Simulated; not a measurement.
# Pt(111) / 4.5 Å / 3 layers Os(0001) / 5.5 Å / Pt(111): current against voltage, part 2 of 2

Does scattering inside the middle film matter for Pt(111) / 4.5 Å / 3 layers Os(0001) / 5.5 Å / Pt(111)?

unnamed code; plane-wave DFT, PBE, PAW files; density and current solved under bias between two reservoirs (Landauer), atoms on ideal sites; PAW set soft_1.

So far. Step 2 (With a voltage probe of 100 meV): The biased cycles converged, and the potential of a lead differs from one period to the next by at most 28 meV, within some hundredths of an eV as wanted.

### 3. Coherent transport alone

The probe is taken away, which leaves coherent transport: elastic scattering and the film's resonances stay, the loss of phase and energy in the film goes, and states bound in the film are filled by rule, by the side they lie on.

File input.yaml:

```yaml
crystal:
  lattice:
    - [2.7731313745, 0.0, 0.0]
    - [-1.3865656872, 2.4016022183, 0.0]
    - [0.0, 0.0, 73.4840032971]
  atoms:
    - { symbol: Pt, position: [0.0, 0.0, 0.0952588276] }
    - { symbol: Pt, position: [0.3333333333, 0.6666666667, 0.1260716873] }
    - { symbol: Pt, position: [0.6666666667, 0.3333333333, 0.156884547] }
    - { symbol: Pt, position: [0.0, 0.0, 0.1876974068] }
    - { symbol: Pt, position: [0.3333333333, 0.6666666667, 0.2185102665] }
    - { symbol: Pt, position: [0.6666666667, 0.3333333333, 0.2493231262] }
    - { symbol: Pt, position: [0.0, 0.0, 0.2801359859] }
    - { symbol: Pt, position: [0.3333333333, 0.6666666667, 0.3109488457] }
    - { symbol: Pt, position: [0.6666666667, 0.3333333333, 0.3417617054] }
    - { symbol: Pt, position: [0.0, 0.0, 0.3725745651] }
    - { symbol: Pt, position: [0.3333333333, 0.6666666667, 0.4033874248] }
    - { symbol: Os, position: [0.6666666667, 0.3333333333, 0.4646252426] }
    - { symbol: Os, position: [0.3333333333, 0.6666666667, 0.493195798] }
    - { symbol: Os, position: [0.6666666667, 0.3333333333, 0.5217663535] }
    - { symbol: Pt, position: [0.0, 0.0, 0.5966125752] }
    - { symbol: Pt, position: [0.3333333333, 0.6666666667, 0.6274254349] }
    - { symbol: Pt, position: [0.6666666667, 0.3333333333, 0.6582382946] }
    - { symbol: Pt, position: [0.0, 0.0, 0.6890511543] }
    - { symbol: Pt, position: [0.3333333333, 0.6666666667, 0.7198640141] }
    - { symbol: Pt, position: [0.6666666667, 0.3333333333, 0.7506768738] }
    - { symbol: Pt, position: [0.0, 0.0, 0.7814897335] }
    - { symbol: Pt, position: [0.3333333333, 0.6666666667, 0.8123025932] }
    - { symbol: Pt, position: [0.6666666667, 0.3333333333, 0.843115453] }
    - { symbol: Pt, position: [0.0, 0.0, 0.8739283127] }
    - { symbol: Pt, position: [0.3333333333, 0.6666666667, 0.9047411724] }
kpoints:
  mp_grid: { grid: [8, 8, 1] }
hamiltonian:
  xc: pbe
  pseudopotentials: { kind: paw, paw: { folder: soft_1 } }
scf:
  occupations: { method: fermi_dirac, width: 0.1 }
  max_iter: 80
output:
  current_voltage:
    leads: [[4, 5], [18, 19]]
    bias: [0.5]
    kmesh: [16, 16]
    de: 0.036
    electrode_ends: [10, 14]
  write_potential: true
  write_density: true
  volumetric_format: npy
```

Launch:

```console
dft run input.yaml --threads 4 --pin off --max-ram 15360MiB --backend cpu --events-out ev --progress --plain --runs-dir out
```

Numbers of over 12 decimals in the logs are rounded to 6 here.

Log:

```text
[...]
Crystal: 25 atoms, lattice volume = 489.400 Å³
Basis set: ecut = 420 eV, 9605 PW (Γ)
Bands: 267, of which v1, the nominal top of the filled ones, is band 222 counted from 1 (221 counted from 0)
Symmetry: 6 space group operations
[...]
k-points: 10 of 64 (time reversal used)
[...]
SCF iter   1: F=—  HF=-309710.963019 eV  |F-HF|=—  |Δ(HF+E_count)|=         —  Δρ=1.11e-1  dr2=3.77e3  ethr=3.10e-3  ⟨swp⟩=6.3  Hψ=9798  notcnv=0  defer=97
[...]
SCF iter  13: F=-309696.779854 eV  HF=-309696.779854 eV  |F-HF|=3.42e-8  |Δ(HF+E_count)|=   2.56e-8  Δρ=1.42e-6  dr2=3.66e-8  ethr=2.25e-11  ⟨swp⟩=11.7  Hψ=9149  notcnv=0
SCF 1 converged in 13 iterations: F = -309696.779854 eV  dr2 = 3.66e-8
[...]
bias +0 V, iteration  1: dr2 1.61e-1 eV, mean Fermi level 16.7463 eV
bias +0 V, iteration  2: dr2 1.03e-2 eV, mean Fermi level 16.7456 eV
bias +0 V, iteration  3: dr2 2.71e-3 eV, mean Fermi level 16.7475 eV
bias +0 V, iteration  4: dr2 3.78e-4 eV, mean Fermi level 16.7473 eV
bias +0 V, iteration  5: dr2 1.49e-4 eV, mean Fermi level 16.7476 eV
bias +0 V, iteration  6: dr2 2.64e-5 eV, mean Fermi level 16.7475 eV
bias +0 V, iteration  7: dr2 1.61e-5 eV, mean Fermi level 16.7475 eV
bias +0 V, iteration  8: dr2 4.14e-7 eV, mean Fermi level 16.7474 eV
bias +0 V, iteration  9: dr2 1.30e-7 eV, mean Fermi level 16.7475 eV
bias +0 V, iteration 10: dr2 1.73e-8 eV, mean Fermi level 16.7474 eV
bias +0.5 V, iteration  1: dr2 2.95e3 eV, mean Fermi level 16.7593 eV
bias +0.5 V, iteration  2: dr2 3.49e2 eV, mean Fermi level 16.7267 eV
bias +0.5 V, iteration  3: dr2 7.80e0 eV, mean Fermi level 16.7223 eV
bias +0.5 V, iteration  4: dr2 3.52e-1 eV, mean Fermi level 16.7226 eV
bias +0.5 V, iteration  5: dr2 3.46e-3 eV, mean Fermi level 16.7232 eV
bias +0.5 V, iteration  6: dr2 2.62e-3 eV, mean Fermi level 16.7230 eV
bias +0.5 V, iteration  7: dr2 9.80e-5 eV, mean Fermi level 16.7229 eV
bias +0.5 V, iteration  8: dr2 1.32e-4 eV, mean Fermi level 16.7228 eV
bias +0.5 V, iteration  9: dr2 8.14e-6 eV, mean Fermi level 16.7229 eV
bias +0.5 V, iteration 10: dr2 2.58e-7 eV, mean Fermi level 16.7229 eV
bias +0.5 V, iteration 11: dr2 1.90e-7 eV, mean Fermi level 16.7229 eV
bias +0.5 V, iteration 12: dr2 1.80e-8 eV, mean Fermi level 16.7229 eV
transmission: 162 of 1620 steps passed
transmission: 324 of 1620 steps passed
[...]
transmission: 1620 of 1620 steps passed
[...]
SCF converged after 13 iterations
Free energy (F): -309696.779854 eV
[...]
Internal energy: -309695.404890 eV  (E = F + TS)
E sigma→0 (E₀):  -309696.092372 eV
Entropy (-TS):   -1.374963 eV (-54.999 meV/atom)
Fermi energy:    16.742660 eV
[...]
--- Band table (eV; the first three rows and the last of 10) ---
  k-point 0: bands = [... 218 lower, 15.5218, 15.5218, 15.6434, 15.8259, 15.8312, 15.8312, 15.8318, 15.8318, ... 41 higher]
  k-point 1: bands = [... 218 lower, 15.4072, 15.5229, 15.5845, 15.5852, 15.6484, 15.7437, 15.8669, 15.8675, ... 41 higher]
  k-point 2: bands = [... 218 lower, 15.7840, 15.7910, 15.7915, 15.9536, 15.9541, 16.1806, 16.2366, 16.2373, ... 41 higher]
  k-point 9: bands = [... 218 lower, 16.7789, 16.7965, 16.7974, 17.6601, 17.6706, 17.9846, 18.6546, 20.6648, ... 41 higher]
--- Current–voltage curve ---
[...]
electrodes : end at 29.64 and 43.84 Å
  density    : 284 bands, filled at a thermal energy of 1.000e-1 eV; current at 300 K
[...]
+0.5     9.5936e-7           7.5902e-7            9.6276e-7      7.8942e-10     +0.497           6.40e-3           28.4   12
  At 0 V the conductance is 2.6258e-6 S, 3.9427e13 S/m².
  At 0.5 V, more electrons lie in bound states, which couple to no lead and are filled by their side, than have moved since 0 V: before a thin film that holds them the field can be low. See output.current_voltage.electrode_ends.
```

It took 7.4 min on 4 threads of Arm Neoverse V2, shared host; peak memory 3.3 GiB; 27 min of CPU time.

Numbers from this step:

```
conductance at 0 V                        : 3.94e13 S/m²
conductance at 0 V per cell               : 0.03389 G₀
current at 0.5 V                          : 9.59e-7 A
voltage drop at 0.5 V                     : 0.4968 V
I/V at the lowest positive bias, per cell : 0.02476 G₀
```

Cell area 6.660 Å². Table of current through one cell, I by bias:

```tsv
bias (V)	current through one cell, I (μA)
0.000	0
0.500	0.959
```

Curves for up to five of the biases; the window between the two Fermi levels is ±V/2. The transmission per spin, zone mean by energy, zero at the mean Fermi level; read off at these points:

```tsv
energy (eV)	0 V	0.5 V
-0.540	-	0.0376
-0.504	-	0.0406
-0.468	-	0.0338
-0.432	-	0.0272
-0.396	-	0.0249
-0.360	-	0.0368
-0.324	-	0.0300
-0.288	0.0208	0.0217
-0.252	0.0157	0.0170
-0.216	0.0274	0.0182
-0.180	0.0223	0.0205
-0.144	0.0237	0.0187
-0.108	0.0301	0.0418
-0.072	0.0278	0.0176
-0.036	0.0326	0.0136
0.000	0.0304	0.0254
0.036	0.0368	0.0173
0.072	0.0441	0.0223
0.108	0.0460	0.0274
0.144	0.0337	0.0278
0.180	0.0264	0.0290
0.216	0.0311	0.0311
0.252	0.0354	0.0408
0.288	0.0279	0.0492
0.324	-	0.0496
0.360	-	0.0343
0.396	-	0.0281
0.432	-	0.0391
0.468	-	0.0359
0.504	-	0.0296
0.540	-	0.0482
```

Open channels of the leads at 0 V, zone mean against energy, zero at the Fermi level:

```tsv
energy (eV)	channels left	channels right
-0.288	1.91	1.91
-0.252	1.91	1.91
-0.216	1.81	1.86
-0.180	2	2
-0.144	2.05	2.05
-0.108	1.98	1.98
-0.072	2	2
-0.036	1.98	1.98
0.000	1.84	1.84
0.036	1.82	1.82
0.072	1.62	1.62
0.108	1.35	1.35
0.144	1.30	1.30
0.180	1.23	1.23
0.216	1.16	1.16
0.252	1.09	1.07
0.288	1.07	1.07
```

The Hartree potential energy less that at 0 V, planar mean, 0.5 V by z:

```tsv
z (Å)	Hartree potential energy less that at 0 V, planar mean, 0.5 V (eV)
0	-0.0267
2	0.0660
4	0.158
6	0.224
8	0.225
10	0.225
12	0.225
14	0.225
16	0.225
18	0.224
20	0.223
22	0.223
24	0.223
26	0.222
28	0.222
30	0.222
32	0.184
34	0.200
36	0.188
38	0.197
40	0.135
42	-0.183
44	-0.273
46	-0.275
48	-0.274
50	-0.273
52	-0.273
54	-0.273
56	-0.273
58	-0.273
60	-0.274
62	-0.275
64	-0.275
66	-0.274
68	-0.267
70	-0.187
72	-0.0954
```

The conductance at 0 V is 3.9e13 S/m², 11 % over the 3.5e13 S/m² of the last finished run.

### 4. What came out

* conductance at 0 V, with the probe: 3.5e13 S/m²
* current density at 0.5 V, with the probe: 1.43e13 A/m²
* voltage drop at 0.5 V, with the probe: 0.497 V

In words: With the voltage probe the junction passes 1.4e13 A/m² at 0.5 V and has a conductance of 3.5e13 S/m² at 0 V. With 0.030 G0 per surface cell the junction is in the tunnelling regime. 99.4 % of the bias falls between the cuts in the two leads at 0.5 V, the rest at the reservoirs. On every other k-point the current with the probe differs by up to 18 % (at 0.5 V), so the mesh isn't converged. On every other k-point the current without the probe differs by up to 21 % (at 0.5 V), so the mesh isn't converged. With the voltage probe the current at 0.5 V is 0.995 times that of coherent transport alone, a difference no larger than the currents' own change on the half mesh. Spin-orbit coupling is left out, which matters for Os and Pt. Os(0001) is stretched by 1.4 % in plane to fit Pt(111), at its own atomic volume.

[Logs are printed without paths, hosts, clocks, repeated set-up lines and the standing remarks that a program may print on its own settings, such as how far it seeks lower states.]

[Hosts, paths, dates, database ids (printed as entryN), source tags and the programs' standing remarks are cut or masked in the printed files.]
